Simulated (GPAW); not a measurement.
# Geometry or basis: what sets the conductance of a Pd chain with two C atoms in line

How well does a Pd chain with two C atoms in line conduct once its atoms have relaxed, and how much do cheaper levels lose?

Program: GPAW 26.7.0. Level of theory: GPAW LCAO, PAW setups; relaxation of the junction within the symmetry of its start, lead ends held, in the first sound run; inputs show where later runs differ. Results are calculated unless marked as measured.

### Step 1. The structure

The cell holds 18 atoms: 16 Pd and 2 C. Cell: a = 9.000 Å, b = 9.000 Å, c = 42.497 Å, α = 90.0°, β = 90.0°, γ = 90.0°. Regions: left lead, 8 atoms (8 Pd); channel, 2 atoms (2 C); right lead, 8 atoms (8 Pd). Vacuum lies along a and b. The structure is stacked along c, and the current runs across the ab planes.

### Step 2. Relaxation

Transmission follows bond lengths closely, so the atoms between the held lead ends are relaxed first, within whatever symmetry the start has.

Contents of run.py:

```python
import json
from ase import Atoms
from ase.constraints import FixAtoms
from ase.optimize import BFGS
from gpaw import GPAW, FermiDirac

device = Atoms(
    ['Pd', 'Pd', 'Pd', 'Pd', 'Pd', 'Pd', 'Pd', 'Pd', 'C', 'C', 'Pd', 'Pd', 'Pd', 'Pd', 'Pd', 'Pd', 'Pd', 'Pd'],
    positions=[
        [4.50000, 4.50000, 1.25000],
        [4.50000, 4.50000, 3.75000],
        [4.50000, 4.50000, 6.25000],
        [4.50000, 4.50000, 8.75000],
        [4.50000, 4.50000, 11.25000],
        [4.50000, 4.50000, 13.75000],
        [4.50000, 4.50000, 16.25000],
        [4.50000, 4.50000, 18.75000],
        [4.50000, 4.50000, 20.60850],
        [4.50000, 4.50000, 21.88850],
        [4.50000, 4.50000, 23.74700],
        [4.50000, 4.50000, 26.24700],
        [4.50000, 4.50000, 28.74700],
        [4.50000, 4.50000, 31.24700],
        [4.50000, 4.50000, 33.74700],
        [4.50000, 4.50000, 36.24700],
        [4.50000, 4.50000, 38.74700],
        [4.50000, 4.50000, 41.24700]],
    cell=[[9.0, 0.0, 0.0], [0.0, 9.0, 0.0], [0.0, 0.0, 42.497]],
    pbc=True)

device.set_constraint(FixAtoms([0, 1, 2, 3, 4, 5, 6, 11, 12, 13, 14, 15, 16, 17]))
device.calc = GPAW(mode='lcao', basis='dzp', xc='PBE', h=0.18,
                   kpts={'size': (1, 1, 2), 'gamma': True},
                   symmetry={'tolerance': 1e-3, 'extra_ids': [1, 1, 1, 1, 1, 1, 1, 0, 0, 0, 0, 1, 1, 1, 1, 1, 1, 1]},
                   occupations=FermiDirac(0.1), maxiter=250,
                   mixer=dict(beta=0.1, nmaxold=8, weight=100.0),
                   convergence=dict(density=0.0001), txt='relax.txt')
path = []
opt = BFGS(device, maxstep=0.15)
opt.attach(lambda: path.append((device.get_potential_energy(), device.positions.tolist(), device.get_forces().tolist())))
relaxed = bool(opt.run(fmax=0.05, steps=50))
json.dump(dict(relaxed=relaxed, path=path, positions=device.positions.tolist(), moments=device.get_magnetic_moments().tolist(),
               forces=device.get_forces(apply_constraint=False).tolist()), open('result.json', 'w'))
```

On the command line:

```sh
$ OMP_NUM_THREADS=1 OPENBLAS_NUM_THREADS=1 python run.py
```

Log:

```text
Step          Energy          fmax
BFGS:    0      -26.813443        0.824657
BFGS:    1      -26.825107        0.553677
BFGS:    2      -26.833911        0.249939
BFGS:    3      -26.836532        0.003739
```

The job ended after 17 min (1 thread of Intel Xeon Platinum 8375C at 2.90GHz (Ice Lake), shared host; peak memory 2.3 GiB).

The steps of the relaxation:

| step | energy less that of the first step (eV) | largest force (eV/Å) |
| --- | --- | --- |
| 1 | 0.0000 | 0.8247 |
| 2 | -0.0148 | 0.5537 |
| 3 | -0.0233 | 0.2499 |
| 4 | -0.0261 | 0.0037 |

The atoms that moved most (Å):

| atom | dx | dy | dz | length |
| --- | --- | --- | --- | --- |
| Pd8 | 0.000 | 0.000 | -0.027 | 0.027 |
| Pd11 | 0.000 | 0.000 | 0.027 | 0.027 |
| C9 | 0.000 | 0.000 | -0.009 | 0.009 |
| C10 | 0.000 | 0.000 | 0.009 | 0.009 |

The relaxation lowered the energy of the cell by 0.0261 eV (energies extrapolated to zero smearing; the optimiser's log prints free energies). The largest force left on a free atom is 0.0037 eV/Å.

### Step 3. Double-zeta polarised basis

Localised orbitals split the wire into layers that couple to their neighbours alone, which is what the Green's function method needs; double zeta with polarisation is the usual level for numbers.

This step: GPAW LCAO, PAW setups; Landauer transmission from Green's functions with principal layers (ASE), zero bias (GPAW 26.7.0).

Contents of run.py:

```python
import json
import numpy as np
from ase import Atoms
from ase.transport.calculators import TransportCalculator
from gpaw import GPAW, FermiDirac
from gpaw.lcao.tools import get_lcao_hamiltonian
from scipy.linalg import eigh

# The junction with lead layers at both ends, along the third cell vector
device = Atoms(
    ['Pd', 'Pd', 'Pd', 'Pd', 'Pd', 'Pd', 'Pd', 'Pd', 'C', 'C', 'Pd', 'Pd', 'Pd', 'Pd', 'Pd', 'Pd', 'Pd', 'Pd'],
    positions=[
        [4.50000, 4.50000, 1.25000],
        [4.50000, 4.50000, 3.75000],
        [4.50000, 4.50000, 6.25000],
        [4.50000, 4.50000, 8.75000],
        [4.50000, 4.50000, 11.25000],
        [4.50000, 4.50000, 13.75000],
        [4.50000, 4.50000, 16.25000],
        [4.50000, 4.50000, 18.72251],
        [4.50000, 4.50000, 20.59930],
        [4.50000, 4.50000, 21.89770],
        [4.50000, 4.50000, 23.77449],
        [4.50000, 4.50000, 26.24700],
        [4.50000, 4.50000, 28.74700],
        [4.50000, 4.50000, 31.24700],
        [4.50000, 4.50000, 33.74700],
        [4.50000, 4.50000, 36.24700],
        [4.50000, 4.50000, 38.74700],
        [4.50000, 4.50000, 41.24700]],
    cell=[[9.0, 0.0, 0.0], [0.0, 9.0, 0.0], [0.0, 0.0, 42.497]],
    pbc=True)

# One principal layer of the lead: the first 5 atoms of the device
lead = Atoms(
    ['Pd', 'Pd', 'Pd', 'Pd', 'Pd'],
    positions=[
        [4.50000, 4.50000, 1.25000],
        [4.50000, 4.50000, 3.75000],
        [4.50000, 4.50000, 6.25000],
        [4.50000, 4.50000, 8.75000],
        [4.50000, 4.50000, 11.25000]],
    cell=[[9.0, 0.0, 0.0], [0.0, 9.0, 0.0], [0.0, 0.0, 12.5]],
    pbc=True)

settings = dict(mode='lcao', basis='dzp', xc='PBE', h=0.2,
                occupations=FermiDirac(0.1), maxiter=250,
                mixer=dict(beta=0.1, nmaxold=8, weight=100.0),
                convergence=dict(density=0.0001))
energies = np.arange(-2, 2 + 1e-9, 0.025)
eta = 0.0001
n1, n2 = 1, 1
# k and -k transmit alike, so half of the mesh across the current serves
mesh = [(i, j) for i in range(n1) for j in range(n2) if (i, j) <= (-i % n1, -j % n2)]
weights = np.array([1 if (i, j) == (-i % n1, -j % n2) else 2 for i, j in mesh]) / (n1 * n2)

# [... helper functions left out ...]
fermi_lead = ground_state(lead, (1, 1, 9), 'lead.txt')
fermi_device = ground_state(device, (1, 1, 2), 'device.txt')
# [... loop over the mesh left out, but for ...]
        # Shift the lead onto the potential of the device's first layer
        shift = ((H[:, 0, 0] - H0[:, 0, 0]) / S0[0, 0]).real.mean()
# [...]
kT = 8.617333e-5 * 300
bias = [0.1, 0.2, 0.5, 1.0, 1.5, 2.0]
# [... integrals and printing left out ...]
```

Log:

```text
basis functions: device 458, principal layer 135
Fermi level: lead -4.0202 eV, device -4.1338 eV; lead shifted by 0.0005 eV
largest coupling past the next layer 1.07e-04 eV, largest misfit of the first layer 0.041 eV
  E-E_F (eV)   T (one spin)  [channel counts left out]
    -2.000    1.6572e+00
    -1.975    1.7020e+00
    -1.950    1.7410e+00
    -1.925    1.7738e+00
    -1.900    1.8054e+00
    -1.875    1.8236e+00
    -1.850    1.8390e+00
    -1.825    1.8493e+00
    -1.800    1.8549e+00
    -1.775    1.8560e+00
    -1.750    1.8531e+00
    -1.725    1.8465e+00
    -1.700    1.8366e+00
    -1.675    1.8237e+00
    -1.650    1.8082e+00
    -1.625    1.7903e+00
[...]
1.825    3.8836e-02
     1.850    3.8481e-02
     1.875    3.8137e-02
     1.900    3.7802e-02
     1.925    3.7476e-02
     1.950    3.7159e-02
     1.975    3.6850e-02
     2.000    3.6549e-02
conductance at 300 K: 2.7424 G0 a cell; thermopower 6.1 uV/K
current from the zero-bias T(E) at 0.1 V: 21.061 uA
current from the zero-bias T(E) at 0.2 V: 40.714 uA
current from the zero-bias T(E) at 0.5 V: 85.537 uA
current from the zero-bias T(E) at 1.0 V: 141.29 uA
current from the zero-bias T(E) at 1.5 V: 183.21 uA
current from the zero-bias T(E) at 2.0 V: 213.73 uA
```

Elapsed: 6.6 min, on 1 thread; peak memory 1.7 GiB.

This step gave:

| Quantity | Value |
| --- | --- |
| conductance | 2.742 G₀ |
| largest coupling past the next principal layer | 1.07e-4 eV |
| largest misfit of the first principal layer | 0.04054 eV |
| shift that aligns the lead | 4.72e-4 eV |
| basis functions of the junction | 458 |
| basis functions of a principal layer | 135 |
| transmission at the Fermi level (one spin) | 2.789 |

One spin. The transmission, zone mean by energy, zero at the Fermi level:

| energy (eV) | transmission, zone mean |
| --- | --- |
| -2.000 | 1.66 |
| -1.900 | 1.81 |
| -1.800 | 1.85 |
| -1.775 | 1.86 |
| -1.700 | 1.84 |
| -1.600 | 1.77 |
| -1.500 | 1.68 |
| -1.400 | 1.57 |
| -1.300 | 1.47 |
| -1.200 | 1.39 |
| -1.100 | 1.37 |
| -1.000 | 1.37 |
| -0.900 | 1.44 |
| -0.800 | 1.58 |
| -0.700 | 1.80 |
| -0.600 | 2.09 |
| -0.500 | 2.40 |
| -0.400 | 2.40 |
| -0.300 | 2.53 |
| -0.200 | 2.69 |
| -0.100 | 2.79 |
| -0.050 | 2.80 |
| 0.000 | 2.79 |
| 0.100 | 2.45 |
| 0.200 | 0.908 |
| 0.300 | 0.585 |
| 0.400 | 0.335 |
| 0.500 | 0.207 |
| 0.600 | 0.143 |
| 0.700 | 0.108 |
| 0.800 | 0.0875 |
| 0.900 | 0.0742 |
| 1.000 | 0.0652 |
| 1.100 | 0.0587 |
| 1.200 | 0.0539 |
| 1.300 | 0.0501 |
| 1.400 | 0.0471 |
| 1.500 | 0.0447 |
| 1.600 | 0.0426 |
| 1.700 | 0.0408 |
| 1.800 | 0.0392 |
| 1.900 | 0.0378 |
| 2.000 | 0.0365 |

Not self-consistent under bias; the bias window is split evenly. Current through one cell, from the zero-bias transmission against bias:

| bias (V) | current through one cell, from the zero-bias transmission (μA) |
| --- | --- |
| 0.100 | 21.1 |
| 0.200 | 40.7 |
| 0.500 | 85.5 |
| 1.000 | 141 |
| 1.500 | 183 |
| 2.000 | 214 |

Table of transmission of the three most open eigenchannels by energy, zero at the Fermi level:

| energy (eV) | channel 1 | channel 2 | channel 3 |
| --- | --- | --- | --- |
| -2.000 | 0.751 | 0.751 | 0.155 |
| -1.900 | 0.826 | 0.826 | 0.153 |
| -1.800 | 0.852 | 0.852 | 0.151 |
| -1.700 | 0.843 | 0.843 | 0.151 |
| -1.600 | 0.809 | 0.809 | 0.152 |
| -1.500 | 0.760 | 0.760 | 0.155 |
| -1.400 | 0.704 | 0.704 | 0.162 |
| -1.300 | 0.649 | 0.649 | 0.172 |
| -1.200 | 0.602 | 0.602 | 0.188 |
| -1.100 | 0.579 | 0.579 | 0.213 |
| -1.000 | 0.560 | 0.560 | 0.250 |
| -0.900 | 0.568 | 0.568 | 0.306 |
| -0.800 | 0.594 | 0.594 | 0.394 |
| -0.700 | 0.636 | 0.636 | 0.528 |
| -0.600 | 0.713 | 0.690 | 0.690 |
| -0.500 | 0.899 | 0.750 | 0.750 |
| -0.400 | 0.812 | 0.812 | 0.775 |
| -0.300 | 0.868 | 0.868 | 0.796 |
| -0.200 | 0.906 | 0.906 | 0.875 |
| -0.100 | 0.937 | 0.924 | 0.924 |
| 0.000 | 0.962 | 0.913 | 0.913 |
| 0.100 | 0.973 | 0.740 | 0.740 |
| 0.200 | 0.908 | 3.0e-7 | 1.9e-10 |
| 0.300 | 0.585 | 3.1e-7 | 0 |
| 0.400 | 0.335 | 3.1e-7 | 0 |
| 0.500 | 0.207 | 3.2e-7 | 0 |
| 0.600 | 0.143 | 3.2e-7 | 0 |
| 0.700 | 0.108 | 3.2e-7 | 0 |
| 0.800 | 0.0875 | 3.3e-7 | 0 |
| 0.900 | 0.0742 | 3.3e-7 | 0 |
| 1.000 | 0.0652 | 3.4e-7 | 0 |
| 1.100 | 0.0587 | 3.4e-7 | 0 |
| 1.200 | 0.0539 | 3.4e-7 | 0 |
| 1.300 | 0.0501 | 3.5e-7 | 0 |
| 1.400 | 0.0471 | 3.5e-7 | 0 |
| 1.500 | 0.0447 | 3.6e-7 | 0 |
| 1.600 | 0.0426 | 3.6e-7 | 0 |
| 1.700 | 0.0408 | 3.7e-7 | 0 |
| 1.800 | 0.0392 | 3.7e-7 | 0 |
| 1.900 | 0.0378 | 3.7e-7 | 0 |
| 2.000 | 0.0365 | 3.8e-7 | 0 |

Couplings past the next layer reach 1.1e-4 eV, small enough to drop; the matrix elements of the cell's first layer differ from the bulk lead's by up to 0.041 eV. That layer keeps its own values in the calculation, and only beyond it is the lead taken as perfect. The Fermi levels of lead and junction count from different zeros of potential, one for each periodic cell; with both set to zero, the small remaining shift is what aligns them. By hand: G = 2.742 × 77.48 μS = 212 μS, a resistance of 4.71 kΩ; at 0.1 V a linear junction would pass 21.2 μA, and the integral over the bias window gives 21.1 μA.

### Step 4. Single-zeta polarised basis

The second zeta is dropped, the polarisation orbitals stay.

Changes to run.py since step 3:

```diff
@@ -45,3 +45,3 @@
 
-settings = dict(mode='lcao', basis='dzp', xc='PBE', h=0.2,
+settings = dict(mode='lcao', basis='szp(dzp)', xc='PBE', h=0.2,
                 occupations=FermiDirac(0.1), maxiter=250,
```

Log:

```text
basis functions: device 258, principal layer 75
Fermi level: lead -4.1832 eV, device -4.3711 eV; lead shifted by -0.0003 eV
largest coupling past the next layer 1.09e-04 eV, largest misfit of the first layer 0.028 eV
  E-E_F (eV)   T (one spin)  [channel counts left out]
    -2.000    1.2800e+00
    -1.975    1.3175e+00
    -1.950    1.3504e+00
    -1.925    1.3784e+00
    -1.900    1.4013e+00
    -1.875    1.4193e+00
    -1.850    1.4322e+00
    -1.825    1.4404e+00
    -1.800    1.4439e+00
    -1.775    1.4430e+00
    -1.750    1.4380e+00
    -1.725    1.4293e+00
    -1.700    1.4172e+00
    -1.675    1.4020e+00
    -1.650    1.3843e+00
    -1.625    1.3645e+00
[...]
1.825    4.0500e-02
     1.850    4.0296e-02
     1.875    4.0098e-02
     1.900    3.9904e-02
     1.925    3.9716e-02
     1.950    3.9533e-02
     1.975    3.9355e-02
     2.000    3.9181e-02
conductance at 300 K: 2.3894 G0 a cell; thermopower 35.57 uV/K
current from the zero-bias T(E) at 0.1 V: 17.857 uA
current from the zero-bias T(E) at 0.2 V: 33.638 uA
current from the zero-bias T(E) at 0.5 V: 76.007 uA
current from the zero-bias T(E) at 1.0 V: 131.14 uA
current from the zero-bias T(E) at 1.5 V: 168.02 uA
current from the zero-bias T(E) at 2.0 V: 193.29 uA
```

Run time: 4 min. Hardware: 1 thread; peak memory 1.6 GiB.

This step gave:

```yaml
conductance: 2.389 G₀
largest_coupling_past_the_next_principal_layer: 1.09e-4 eV
largest_misfit_of_the_first_principal_layer: 0.02754 eV
shift_that_aligns_the_lead: -3.03e-4 eV
basis_functions_of_the_junction: 258
basis_functions_of_a_principal_layer: 75
transmission_at_the_fermi_level_one_spin: 2.774
```

One spin. Transmission, zone mean against energy, zero at the Fermi level:

energy (eV), transmission, zone mean and a bar:
```
   -2.000       1.28 #############
   -1.900       1.40 ###############
   -1.800       1.44 ###############
   -1.700       1.42 ###############
   -1.600       1.34 ##############
   -1.500       1.25 #############
   -1.400       1.16 ############
   -1.300       1.09 ###########
   -1.200       1.06 ###########
   -1.100       1.06 ###########
   -1.000       1.10 ###########
   -0.900       1.18 ############
   -0.800       1.33 ##############
   -0.700       1.55 ################
   -0.600       1.85 ###################
   -0.500       2.20 #######################
   -0.400       2.48 ##########################
   -0.300       2.65 ############################
   -0.200       2.78 #############################
   -0.100       2.84 ##############################
   -0.075       2.84 ##############################
    0.000       2.77 #############################
    0.100       0.97 ##########
    0.200       0.82 ########
    0.300       0.47 #####
    0.400       0.26 ##
    0.500       0.17 #
    0.600       0.12 #
    0.700       0.09 #
    0.800       0.07 
    0.900       0.06 
    1.000       0.06 
    1.100       0.05 
    1.200       0.05 
    1.300       0.05 
    1.400       0.05 
    1.500       0.04 
    1.600       0.04 
    1.700       0.04 
    1.800       0.04 
    1.900       0.04 
    2.000       0.04
```

Not self-consistent under bias; the bias window is split evenly. Current through one cell, from the zero-bias transmission against bias:

| bias (V) | current through one cell, from the zero-bias transmission (μA) |
| --- | --- |
| 0.100 | 17.9 |
| 0.200 | 33.6 |
| 0.500 | 76.0 |
| 1.000 | 131 |
| 1.500 | 168 |
| 2.000 | 193 |

Table of transmission of the three most open eigenchannels by energy, zero at the Fermi level:

| energy (eV) | channel 1 | channel 2 | channel 3 |
| --- | --- | --- | --- |
| -2.000 | 0.560 | 0.560 | 0.160 |
| -1.900 | 0.622 | 0.622 | 0.158 |
| -1.800 | 0.643 | 0.643 | 0.157 |
| -1.700 | 0.630 | 0.630 | 0.158 |
| -1.600 | 0.591 | 0.591 | 0.161 |
| -1.500 | 0.541 | 0.541 | 0.166 |
| -1.400 | 0.492 | 0.492 | 0.175 |
| -1.300 | 0.453 | 0.453 | 0.187 |
| -1.200 | 0.426 | 0.426 | 0.206 |
| -1.100 | 0.413 | 0.413 | 0.233 |
| -1.000 | 0.413 | 0.413 | 0.272 |
| -0.900 | 0.428 | 0.428 | 0.329 |
| -0.800 | 0.457 | 0.457 | 0.414 |
| -0.700 | 0.541 | 0.503 | 0.503 |
| -0.600 | 0.713 | 0.569 | 0.569 |
| -0.500 | 0.894 | 0.653 | 0.653 |
| -0.400 | 0.991 | 0.747 | 0.747 |
| -0.300 | 0.989 | 0.832 | 0.832 |
| -0.200 | 0.993 | 0.893 | 0.893 |
| -0.100 | 0.993 | 0.923 | 0.923 |
| 0.000 | 0.971 | 0.902 | 0.902 |
| 0.100 | 0.974 | 1.1e-8 | 8.4e-10 |
| 0.200 | 0.816 | 1.1e-8 | 0 |
| 0.300 | 0.469 | 1.1e-8 | 0 |
| 0.400 | 0.265 | 1.1e-8 | 0 |
| 0.500 | 0.166 | 1.1e-8 | 0 |
| 0.600 | 0.116 | 1.1e-8 | 0 |
| 0.700 | 0.0894 | 1.1e-8 | 0 |
| 0.800 | 0.0735 | 1.1e-8 | 0 |
| 0.900 | 0.0636 | 1.1e-8 | 0 |
| 1.000 | 0.0571 | 1.1e-8 | 0 |
| 1.100 | 0.0526 | 1.1e-8 | 0 |
| 1.200 | 0.0495 | 1.1e-8 | 0 |
| 1.300 | 0.0471 | 1.1e-8 | 0 |
| 1.400 | 0.0453 | 1.1e-8 | 0 |
| 1.500 | 0.0439 | 1.1e-8 | 0 |
| 1.600 | 0.0426 | 1.1e-8 | 0 |
| 1.700 | 0.0416 | 1.1e-8 | 0 |
| 1.800 | 0.0407 | 1.1e-8 | 0 |
| 1.900 | 0.0399 | 1.1e-8 | 0 |
| 2.000 | 0.0392 | 1.1e-8 | 0 |

The conductance, 2.39 G₀, lies 13 % below that of the dzp run.

### Step 5. GPAW, sz: basis = "sz(dzp)"

The minimal basis is the cheapest rung: no second zeta and no polarisation.

Changes to run.py since step 4:

```diff
@@ -45,3 +45,3 @@
 
-settings = dict(mode='lcao', basis='szp(dzp)', xc='PBE', h=0.2,
+settings = dict(mode='lcao', basis='sz(dzp)', xc='PBE', h=0.2,
                 occupations=FermiDirac(0.1), maxiter=250,
```

Log:

```text
basis functions: device 200, principal layer 60
Fermi level: lead -4.1979 eV, device -4.3951 eV; lead shifted by 0.0001 eV
largest coupling past the next layer 1.09e-04 eV, largest misfit of the first layer 0.030 eV
  E-E_F (eV)   T (one spin)  channels
    -2.000    1.4161e+00    3.0000
    -1.975    1.4611e+00    3.0000
    -1.950    1.5012e+00    3.0000
[...]
1.975    5.3103e-02    1.0000
     2.000    5.3259e-02    1.0000
conductance at 300 K: 2.698 G0 a cell; thermopower 21.79 uV/K
current from the zero-bias T(E) at 0.1 V: 20.259 uA
current from the zero-bias T(E) at 0.2 V: 37.702 uA
current from the zero-bias T(E) at 0.5 V: 82.215 uA
current from the zero-bias T(E) at 1.0 V: 140.9 uA
current from the zero-bias T(E) at 1.5 V: 180.72 uA
current from the zero-bias T(E) at 2.0 V: 208.91 uA
```

The job ended after 2.9 min (1 thread; peak memory 1.6 GiB).

Numbers from this step:

```
conductance                                             : 2.698 G₀
largest misfit of the first principal layer             : 0.03011 eV
shift that aligns the lead                              : 8.04e-5 eV
basis functions of the junction                         : 200
basis functions of a principal layer                    : 60
transmission at the Fermi level (one spin)              : 2.907
open channels of the lead at the Fermi level (one spin) : 4
```

One spin. The transmission, zone mean by energy, zero at the Fermi level:

| energy (eV) | transmission, zone mean |
| --- | --- |
| -2.000 | 1.42 |
| -1.800 | 1.63 |
| -1.775 | 1.63 |
| -1.600 | 1.55 |
| -1.400 | 1.34 |
| -1.200 | 1.22 |
| -1.000 | 1.25 |
| -0.800 | 1.48 |
| -0.600 | 2.00 |
| -0.400 | 2.65 |
| -0.200 | 2.88 |
| -0.075 | 2.94 |
| 0.000 | 2.91 |
| 0.200 | 0.918 |
| 0.400 | 0.281 |
| 0.600 | 0.114 |
| 0.800 | 0.0715 |
| 1.000 | 0.0571 |
| 1.200 | 0.0519 |
| 1.400 | 0.0506 |
| 1.600 | 0.0509 |
| 1.800 | 0.0520 |
| 2.000 | 0.0533 |

The conductance, 2.70 G₀, lies 1.6 % below that of the dzp run.

### Step 6. RPBE in the dzp basis: xc = "RPBE"

Back in the dzp basis, the functional changes from PBE to RPBE, to set the spread between functionals beside that between bases.

Changes to run.py since step 5:

```diff
@@ -45,3 +45,3 @@
 
-settings = dict(mode='lcao', basis='sz(dzp)', xc='PBE', h=0.2,
+settings = dict(mode='lcao', basis='dzp', xc='RPBE', h=0.2,
                 occupations=FermiDirac(0.1), maxiter=250,
```

Log:

```text
basis functions: device 458, principal layer 135
Fermi level: lead -3.8685 eV, device -3.9828 eV; lead shifted by -0.0004 eV
largest coupling past the next layer 1.02e-04 eV, largest misfit of the first layer 0.039 eV
  E-E_F (eV)   T (one spin)  [channel counts left out]
    -2.000    1.6620e+00
    -1.975    1.7074e+00
    -1.950    1.7470e+00
[...]
1.975    3.9294e-02
     2.000    3.8966e-02
conductance at 300 K: 2.7214 G0 a cell; thermopower 7.16 uV/K
current from the zero-bias T(E) at 0.1 V: 20.871 uA
current from the zero-bias T(E) at 0.2 V: 40.234 uA
current from the zero-bias T(E) at 0.5 V: 85.001 uA
current from the zero-bias T(E) at 1.0 V: 141.92 uA
current from the zero-bias T(E) at 1.5 V: 183.89 uA
current from the zero-bias T(E) at 2.0 V: 214.16 uA
```

Wall time 5.9 min (1 thread); peak memory 1.7 GiB.

Numbers from this step:

* conductance: 2.721 G₀
* largest coupling past the next principal layer: 1.02e-4 eV
* largest misfit of the first principal layer: 0.03924 eV
* shift that aligns the lead: -3.52e-4 eV
* basis functions of the junction: 458
* basis functions of a principal layer: 135
* transmission at the Fermi level (one spin): 2.777

The conductance, 2.72 G₀, lies 0.8 % below that of the dzp run.

(Continued in part 2 of 2.)

[Logs are printed without paths, hosts, clocks, repeated set-up lines and the standing remarks that a program may print on its own settings, such as how far it seeks lower states.]

[Hosts, paths, dates, database ids (printed as entryN), source tags and the programs' standing remarks are cut or masked in the printed files.]
